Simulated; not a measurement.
# Electron transmission through a single-cell KMgF₃ barrier in NaMgF₃ (001), from the band offset and the masses

## What is wanted

A conduction electron in NaMgF₃ meets, head on, a layer of KMgF₃ one perovskite cell thick. Both crystals are wide-gap insulators, and one would like to know whether so thin a layer already holds back energetic electrons. The probability of transmission is estimated here from bulk quantities and the band offset, then held against a scattering calculation for the whole stack.

## Model

Near a band edge the Bloch function is the cell function of the edge times a slowly varying envelope ψ(z). At normal incidence the envelope obeys

−(ħ²/2) d/dz [(1/m) dψ/dz] + V(z) ψ = E ψ

with V = 0 in NaMgF₃ and V = ΔE_c in KMgF₃. This supposes that the edge states on both sides are of the same kind and that the envelope changes little within a cell. The first holds well, since both conduction edges are s-like states at the zone centre. The second is not assured for a barrier of one cell.

The energies are not small enough for parabolic bands, so the two-band dispersion is used, above and below the edge respectively:

δ(1 + δ/E_g) = ħ²k²/2m

U(1 − U/E_g) = ħ²κ²/2m

At each join ψ and ψ′/m are continuous (the BenDaniel-Duke conditions), which conserves the current. The edge masses are used in these conditions, a further approximation. Matching an incident and a reflected wave to growing and decaying exponentials, and these to a transmitted wave of amplitude t, gives

1/|t|² = cosh²κd + ¼(η − 1/η)² sinh²κd, η = (κ/m_b)/(k/m_w)

Because the leads are identical, T = |t|², and cosh² = 1 + sinh² turns this into

T = 1/[1 + ¼(η + 1/η)² sinh²κd]

For κd ≫ 1 it tends to 16 exp(−2κd)/(η + 1/η)².

## Inputs

| quantity | symbol | value | unit | origin |
| --- | --- | --- | --- | --- |
| conduction offset, from the line-up of averaged potentials in a thicker cell, joins as laid | ΔE_c | 1.431 | eV | computed [1] |
| energy of the electron above the conduction edge of NaMgF₃ (edge placed where k² passes through zero) | E | 0.359 | eV | computed [2] |
| its wavevector in NaMgF₃ | k | 0.2347 | 1/Å | computed [2] |
| direct gap of NaMgF₃ | E(g,w) | 7.423 | eV | computed [3] |
| direct gap of KMgF₃ at the zone centre | E(g,b) | 8.758 | eV | computed [3] |
| rise of the zone-centre conduction band of bulk KMgF₃ from the zone centre to a point along the normal | δ | 0.4801 | eV | computed [3] |
| wavevector of that point | k_z | 0.2611 | 1/Å | computed [3] |
| thickness of the barrier | d | 3.975 | Å | computed [2] |
| conduction offset after relaxing the joins, for scale | ΔE_c^rel | 1.255 | eV | computed [1] |
| in-plane strain of KMgF₃ | ε_b | −3.0 | % | computed [2] |
| in-plane strain of the NaMgF₃ leads | ε_w | 0 | % | computed [2] |

[1] Computed: unnamed code, Band offsets by the line-up of averaged potentials, r2SCAN DFT, plane waves, PAW files.

[2] Computed: unnamed code, r2SCAN DFT, plane waves, PAW files; ballistic transmission by layer matching, the first crystal as both leads.

[3] Computed: unnamed code, r2SCAN DFT, plane waves, PAW files.

Constants: ħ^2/2m_0 = 3.81 eV Å².

The KMgF₃ layer is compressed in the plane to share the lattice constant of the NaMgF₃ leads. The strains in the table are set values, which compare the shared in-plane lattice constant with a nominal one for each crystal. The cell shapes show that neither is the true strain. The lead cell is one to two per cent shorter along the normal than in the plane, so the leads are somewhat stretched in the plane. The KMgF₃ cell is longer along the normal than in the plane, but by too little for the compression entered, so the barrier is compressed less than the table says. The entries do not enter the working; the actual strain acts through the gaps, masses and offset, which were computed for the strained crystals. The energy and wavevector of the electron come from the scattering calculation used later as the reference, but they describe only the leads.

## Working

Masses are in units of the free-electron mass m₀, so ħ²/2m₀ = 3.81 eV Å² carries the units.

**Edge mass of NaMgF₃**, from the dispersion above the edge:

m_w = (ħ²/2m₀) k² / [E(1 + E/E_g,w)]

m_w = 3.81 × 0.2347² / [0.359 × (1 + 0.359/7.423)] = 0.558 m₀

**Edge mass of KMgF₃ along the normal**, by the same law:

m_b = (ħ²/2m₀) k_z² / [δ(1 + δ/E_g,b)]

m_b = 3.81 × 0.2611² / [0.4801 × (1 + 0.4801/8.758)] = 0.513 m₀

**Depth below the barrier's conduction edge:**

U = ΔE_c − E = 1.431 − 0.359 = 1.07 eV

**Decay constant in the barrier:**

κ = √[m_b U(1 − U/E_g,b) / (ħ²/2m₀)]

κ = √[0.513 × 1.07 × (1 − 1.07/8.758) / 3.81] = 0.3556 Å⁻¹

**Ratio of the velocity factors:**

η = (0.3556/0.513) / (0.2347/0.558) = 1.65

**Transmission**, with κd = 0.3556 × 3.975 = 1.414 and sinh²κd = 3.739:

¼(η + 1/η)² = ¼(1.65 + 1/1.65)² = 1.272

T = 1/(1 + 1.272 × 3.739) = 0.174

For contrast, the bare WKB factor, which keeps only the decay, is

T_WKB = exp(−2κd) = exp(−2 × 1.414) = 0.0592

## Against the full stack

The reference takes the scattering states of the self-consistent stack at the same energy and zero parallel momentum, with the same density functional.

| quantity | estimate | reference | unit | estimate less reference |
| --- | --- | --- | --- | --- |
| transmission; reference: scattering states of the self-consistent stack at zero parallel momentum, same energy | 0.174 | 0.172 (a) | – | +0.0020 (+1.2 %) |
| bare WKB factor | 0.0592 | 0.172 (a) | – | −0.113 (−66 %) |

(a) Full calculation, as in [2].

The envelope estimate lies 1.2 % above the reference, closer than its ingredients can guarantee. The barrier mass may be off by a tenth, which moves T by nearly a tenth the other way. The position of the join matters more: from the formula,

d ln T/d(κd) = −2(1 − T) coth κd ≈ −1.9

so half an ångström more barrier lowers T by about 30 %. The edge masses in the matching matter too. Written as δ = ħ²k²/[2m(1 + δ/E_g)], the dispersion has an energy-dependent mass; using that mass at the joins would raise η by about a fifth and lower T by rather more than a tenth. The agreement supports the envelope picture for this barrier, but at the level of one per cent it is partly luck. The full calculation at other energies shows this: the estimate is too low near the band edge and too high nearer the top of the barrier, and the two curves cross close to the energy used here.

The bare WKB factor is too small by 66 % for a clear reason. It omits the matching prefactor, which in the thick-barrier limit is 4/1.272, or about 3. Restoring it brings the estimate slightly above the full formula.

## Answer and its doubt

For the ideal stack with its joins as laid, about one electron in six passes at this energy. For a real layer the offset is the main doubt. Through κ and η together, T changes by about −14 % for each 0.1 eV added to ΔE_c.

- **Relaxed joins.** Relaxation lowers the offset to 1.255 eV, which raises T by roughly a quarter, to about 0.22.
- **Gap errors.** A semilocal functional makes the gaps of fluorides too small by electronvolts, and the conduction offset carries the difference between the two errors. If the wider gap is short by 0.3 eV more than the other, and the valence offset is right, the true barrier is higher by about that much and T falls by about a third. This direction is plausible but conjectured.

A fair range for the untilted structure is 0.1 to 0.3. At room temperature NaMgF₃ has tilted octahedra, for which this stack, with one formula unit per layer, has no room. Tilts shift the band edges and with them the offset, and the range does not allow for this. If they raise the conduction edge of NaMgF₃ more than that of the barrier, which is plausible but not calculated here, the barrier is lower and T higher. By the formula above, with the kinetic energy and the masses kept, halving the offset would let about half the electrons through.

To do better, one would repeat the scattering calculation with relaxed joins and a lateral cell large enough for the tilts, and take the offset from a many-body calculation of the band edges. A measured valence offset combined with measured gaps would give the offset of the real crystals, tilts included, by an independent route.

## Use in a design or an experiment

The number multiplies the flux of electrons arriving at normal incidence with about 0.36 eV of kinetic energy. It holds for the untilted stack, as do the figures below that rest on it; for room-temperature NaMgF₃ they are provisional until the offset with tilts is known. It should not be applied to thermal electrons: as k → 0, η grows as 1/k and T falls as k².

For deciding whether one cell of KMgF₃ blocks such electrons in the untilted stack, an error of a factor of two is harmless: the layer reflects most of them but is no seal. Whether a layer between tilted leads also reflects most of them is left open here, since a large enough fall in the offset would undo it. For choosing a thickness, each further cell lowers T by a factor of about 17 in the thick-barrier limit, so a factor of two in T amounts to about a quarter of a cell.

Coverage then needs as much care as the offset. If a tenth of the area is bare, in patches wide compared with the electron's wavelength, the gaps pass about 0.10 of the incident flux and the covered part about 0.16. An experiment meant to test the offset through T needs better than this: to fix ΔE_c within 0.1 eV, the transmission, including the correction for bare patches, must be known to clearly better than 14 %, and the effective thickness to clearly better than about 0.2 Å, since either error alone would use up the whole allowance.

Measured cost of this study's runs, whether or not they are used above (r2SCAN), all on 4 threads of Arm Neoverse V1, shared host:

| run | formula | atoms | k-mesh | cutoff | runs | wall time |
| --- | --- | --- | --- | --- | --- | --- |
| cell relaxation | NaMgF3 | 5 | 6×6×6 | 500 eV | 1 | 10 s |
| SCF and bands | NaMgF3 | 5 | 6×6×6 | 500 eV | 1 | 6.7 s |
| cell relaxation | KMgF3 | 5 | 6×6×6 | 500 eV | 1 | 12 s |
| SCF and bands | KMgF3 | 5 | 6×6×6 | 500 eV | 1 | 6.5 s |
| SCF and transmission | KNa5Mg6F18 | 30 | 6×6×1 | 500 eV | 1 | 53 s |
| SCF and transmission | K2Na5Mg7F21 | 35 | 6×6×1 | 500 eV | 1 | 71 s |
| SCF and transmission | K3Na5Mg8F24 | 40 | 6×6×1 | 500 eV | 1 | 94 s |
| SCF, transmission and DOS | K4Na5Mg9F27 | 45 | 6×6×1 | 500 eV | 2 | 1.9 to 2 min each |
| align-bands (post-processing) | K4Na5Mg9F27 | 45 | – | – | 2 | 0.09 to 0.1 s each |
| relaxation of atoms | K4Na5Mg9F27 | 45 | 6×6×1 | 500 eV | 1 | 3.5 min |
